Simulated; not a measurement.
# puckered SnS monolayer: gap against applied field, fitted and tested on a withheld row

System: puckered SnS monolayer, 2 Sn and 2 S in the cell. Cell as run: a = 4.381, b = 4.055, c = 20.948 Å, angles 90.0, 90.0, 90.0°, 4 atoms. From the study “Puckered SnS monolayer in a perpendicular field”.

Method: plane-wave DFT, PBE-D3(BJ), built-in PAW; response to a field along the normal, atoms held. Semilocal functionals give gaps that are too small, and excitons are not included. The field series itself is without spin-orbit coupling.

The smaller of the gaps on the path and on the k-mesh, counted as 0 under 0.03 eV.

Computed values, one withheld:

| applied field (V/Å) | gap (eV) |
| --- | --- |
| -0.3 | 1.6497 |
| -0.1 | ? |
| 0 | 1.6513 |
| 0.1 | 1.6511 |
| 0.5 | 1.6468 |

Choose a law, fit it, and give the withheld gap (applied field = -0.1 V/Å).

**Law.** A field shifts band edges to first order where they sit on different layers and to second order through mixing, so the gap is fitted as a parabola in the field. In symbols, E_g = c0 + c1 F + c2 F², with gap in eV.

**Fit.** Least squares on 4 rows gives c0 = 1.65129, c1 = -5.5797e-5 and c2 = -0.017859.

| applied field (V/Å) | computed | fit | computed − fit |
| --- | --- | --- | --- |
| -0.3 | 1.6497 | 1.64970 | 0.00000 |
| 0 | 1.6513 | 1.65129 | 0.00001 |
| 0.1 | 1.6511 | 1.65111 | -0.00001 |
| 0.5 | 1.6468 | 1.64680 | 0.00000 |

The linear term is -5.6e-5 eV per V/Å and the quadratic one -0.0179 eV per (V/Å)².

**Prediction.** At applied field = -0.1 V/Å the law predicts 1.65112 eV. The computed value is 1.6511 eV, within one unit of its last digit of the prediction. The row lies between fitted rows, so this is an interpolation.

Wall times in the study that this comes from, which may hold more runs than are used here (PBE-D3(BJ), SnS, 4 atoms, k-mesh 10×12×1, cutoff 420 eV), all on 2 threads of AMD EPYC 7R43 (Zen 3), shared host:

| run | runs | wall time |
| --- | --- | --- |
| SCF, bands and DOS | 2 | 2.3 to 2.4 min each |
| SCF and bands | 3 | 48 s to 1.8 min each |

[Hosts, paths, dates, database ids (printed as entryN), source tags and the programs' standing remarks are cut or masked in the printed files.]

[Maps of the electrostatic potential energy from the program leave out the sawtooth potential of an applied field or a dipole correction, so their vacuum need not be flat; planar profiles and work functions include it.]
